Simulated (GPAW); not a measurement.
**SnS2 (1T monolayer): changed settings of a GW run in GPAW**

What do changed inputs do to GW on SnS2 (1T monolayer)?

Main program and level: GPAW 26.7.0; LDA and many-body steps on it, plane waves.

## 1. The structure

The cell holds 3 atoms: 1 Sn and 2 S. Cell: a = 3.613 Å, b = 3.613 Å, c = 13.900 Å, α = 90.0°, β = 90.0°, γ = 120.0°. Vacuum lies along c.

As a file:

```
Sn S
1.0
     3.61255    0.00000    0.00000
    -1.80628    3.12856    0.00000
     0.00000    0.00000   13.90000
Sn S
1 2
Direct
  0.00000 0.00000 0.50000
  0.33333 0.66667 0.60541
  0.66667 0.33333 0.39459
```

The structure was relaxed with LDA. The runs that relaxed it are not among those shown.

## 2. Base

This step: GPAW 26.7.0; G0W0 on LDA, plane waves, PAW.

G0W0 replaces the xc potential by the self-energy, built once from these orbitals. Only a window of levels is corrected, while the sums run over the empty bands that the input names.

run.py

```python
import json
import numpy as np
from gpaw.mpi import world
from gpaw.response.g0w0 import G0W0

gw = G0W0('full.gpw',
    filename='gw',
    kpts=[0, 1, 9],
    bands=(11, 15),
    ecut=24,
    nbands=41,
    truncation='2D',
    integrate_gamma='sphere',
    q0_correction=True,
    frequencies={'type': 'nonlinear', 'domega0': 0.15, 'omega2': 15.0},
    eta=0.1,
    nblocksmax=True)
gw.calculate()
res = {mode: {k: v for k, v in r.items() if k != 'sigma_eskwn'}
       for mode, r in gw.all_results.items()}

if world.rank == 0:
    with open('result.json', 'w') as f:
        json.dump(res, f, default=lambda x: x.tolist())
```

Command:

```sh
$ mpirun -n 8 gpaw python run.py
```

Numbers of over 12 decimals in the logs are rounded to 6 here.

Log:

```text
Using integrator: PointIntegrator
NonLinearFrequencyDescriptor(from 0.000 to 42.251 eV, 131 points)
Nonperiodic BCs:  [False False  True]
Using integrator: PointIntegrator
NonLinearFrequencyDescriptor(from 0.000 to 42.251 eV, 131 points)
Nonperiodic BCs:  [False False  True]
Applying analytical 2D correction to W:
    Evaluating Gamma point contribution to W on a 17x17x1 grid
  ___  _ _ _
 |   || | | |
 | | || | | |
 |__ ||_____|
 |___|

BZ k-points: Symmetries present (total): 12

  [... matrices ...]
81 k-points: 9 x 9 x 1 Monkhorst-Pack grid
12 k-points in the irreducible part of the Brillouin zone
       k-points in crystal coordinates                weights
   0:     0.00000000    0.00000000    0.00000000          1/81
   1:     0.11111111    0.00000000    0.00000000          6/81
   2:     0.22222222   -0.11111111    0.00000000          6/81
   3:     0.22222222    0.00000000    0.00000000          6/81
   4:     0.33333333   -0.11111111    0.00000000         12/81
   5:     0.33333333    0.00000000    0.00000000          6/81
   6:     0.33333333    0.33333333    0.00000000          2/81
   7:     0.44444444   -0.22222222    0.00000000          6/81
   8:     0.44444444   -0.11111111    0.00000000         12/81
   9:     0.44444444    0.00000000    0.00000000          6/81
          ...
  11:     0.44444444    0.44444444    0.00000000          6/81

Distributing spins, k-points and bands (1 x 3 x 4) over 2 processes
Number of blocks: 4

Quasi particle states:
k-points (IBZ indices): [0, 1, 9]
Band range: (11, 15)
  [... matrices ...]
Computational parameters:
Plane wave cut-off: 24 eV
Number of bands: 41
Coulomb cutoff: 2D
Broadening: 0.1 eV

fxc modes: GW
Kernel: RPA
Using full-frequency real axis integration
Summing all q:

Calculating screened Coulomb potential
2D Coulomb truncation
NonLinearFrequencyDescriptor(from 0.000 to 42.251 eV, 131 points)
Removing empty qpoint cache files...

Calculating chi0 body with:
    Ground state adapter containing:
    Number of spins: 1
    Number of kpoints: 81
    Number of irreducible kpoints: 12
    Number of completely occupied states: 13
    Number of partially occupied states: 13
    Occupied states memory: 4.498901 M / cpu

    Linear response parametrization:
    q_c: [0.0, 0.0, 0.0]
    Number of frequency points: 131
    Planewave cutoff: 24.0
    Number of bands: 41
    Number of planewaves: 53
    Broadening (eta): 0.1
    comm.size: 8
    kncomm.size: 2
    blockcomm.size: 4

    Memory estimate of potentially large arrays:
        chi0_wGG: 1.403728 M / cpu
Integrating chi0 body.

Symmetries of q_c:
    Direct symmetries (Uq -> q): 12
    Indirect symmetries (TUq -> q): 0
In total 12 allowed symmetries.

  [... matrices ...]
12 groups of equivalent kpoints. 85.185185% reduction.

Integral kind: spectral function
Integrating chi0 head and wings.

Symmetries of q_c:
    Direct symmetries (Uq -> q): 12
    Indirect symmetries (TUq -> q): 0
In total 12 allowed symmetries.

  [... matrices ...]
12 groups of equivalent kpoints. 85.185185% reduction.

Integral kind: spectral function wings

Calculating chi0 body with:
    Ground state adapter containing:
    Number of spins: 1
    Number of kpoints: 81
    Number of irreducible kpoints: 12
    Number of completely occupied states: 13
    Number of partially occupied states: 13
[... the further q-points ...]

Results:
f:      Occupation numbers
eps:     KS-eigenvalues [eV]
vxc:     KS vxc [eV]
exx:     Exact exchange [eV]
sigma:   Self-energies [eV]
dsigma:  Self-energy derivatives
Z:       Renormalization factors
qp:      QP-energies [eV]

k-point 0 (0): (0.000, 0.000, 0.000)                GW
band       f     eps     vxc     exx   sigma  dsigma       Z      qp
                                                                   GW
  11   1.000  -2.130 -16.296 -18.396   2.263  -0.317   0.759  -2.007
  12   1.000  -2.130 -16.296 -18.396   2.263  -0.317   0.759  -2.007
  13   0.000   0.432 -15.553 -11.389  -1.796  -0.249   0.800   2.328
  14   0.000   1.672 -12.976  -8.246  -2.422  -0.240   0.806   3.533

k-point 1 (1): (0.111, 0.000, 0.000)                GW
band       f     eps     vxc     exx   sigma  dsigma       Z      qp
                                                                   GW
  11   1.000  -2.696 -15.614 -17.875   2.335  -0.332   0.751  -2.640
  12   1.000  -2.047 -16.245 -18.356   2.280  -0.319   0.758  -1.919
[...]
k-point 2 (9): (0.444, 0.000, 0.000)                GW
band       f     eps     vxc     exx   sigma  dsigma       Z      qp
                                                                   GW
[...]
12   1.000  -2.316 -15.967 -18.270   2.359  -0.327   0.753  -2.273
  13   0.000  -0.505 -14.571 -10.576  -1.694  -0.270   0.788   1.307
  14   0.000   2.611 -12.519  -7.669  -2.520  -0.260   0.793   4.460
```

Run time: 38 s. Hardware: 8 MPI ranks of Arm Neoverse V2, shared host; peak memory 3.1 GiB; 4.7 min of CPU time.

This step gave:

```
G0W0 gap on the points computed              : 3.226 eV
least direct G0W0 gap on the computed points : 3.581 eV
Z at the valence top                         : 0.7583
Z at the conduction bottom                   : 0.7876
starting gap on the mesh                     : 1.542 eV
k of the valence top                         : 0.1111, 0, 0
k of the conduction bottom                   : 0.4444, 0, 0
```

The gap on the mesh goes from 1.54 eV to 3.23 eV, a correction of +1.68 eV.

## 3. Response cutoff of 2 eV

Edit run.py of step 2 so:

```diff
@@ -9,4 +9,4 @@
     bands=(11, 15),
-    ecut=24,
-    nbands=41,
+    ecut=2,
+    nbands=33,
     truncation='2D',
```

Command:

```sh
$ mpirun -n 8 gpaw python run.py
```

Log:

```text

--- the script ended with ---
AssertionError
```

The job ended after 13 s (8 MPI ranks; peak memory 1.6 GiB).

The run stopped with an error after 13 s.

The fault put into this input: response cutoff of 2 eV.

## 4. Side by side

Times are wall times on 8 MPI ranks of Arm Neoverse V2, shared host, good to a factor of about two.

```tsv
run	mesh	bands	screening cutoff (eV)	DFT gap (eV)	gap on the mesh (eV)	direct (eV)	time
base	9×9×1	41	24	1.542	3.226	3.581	38 s
```

## 5. What came out

```yaml
base: 3.226 eV
known_limits: not at the basis limit; no spin-orbit coupling
```

Bands and cutoff are finite, so the gap is not at the basis limit. The miss can reach some tenths of an eV and take either sign; the mesh is an error of its own. These stock PAW sets were not made for GW. In the G0W0 run levels were corrected at 3 k points alone, so a gap called «on the mesh» is the least over those, and an edge elsewhere would be missed. A denser mesh or path gives a starting gap of 1.47 eV: the GW mesh misses a band edge, so its gaps are not the fundamental one. Mesh or cutoff lie under what a gap needs, so these runs test behaviour and cost; their gaps are not to be quoted. The many-body steps are scalar-relativistic: spin-orbit coupling is not in them.

[Paths, hosts, dates, memory and timing lines, banners, echoed tables and standing remarks are left out of the program output.]

[Logs are printed without paths, hosts, clocks, repeated set-up lines and the standing remarks that a program may print on its own settings, such as how far it seeks lower states.]

[Runs of the session that timed out or met a known fault of the program may be left out.]

[Hosts, paths, dates, database ids (printed as entryN), source tags and the programs' standing remarks are cut or masked in the printed files.]
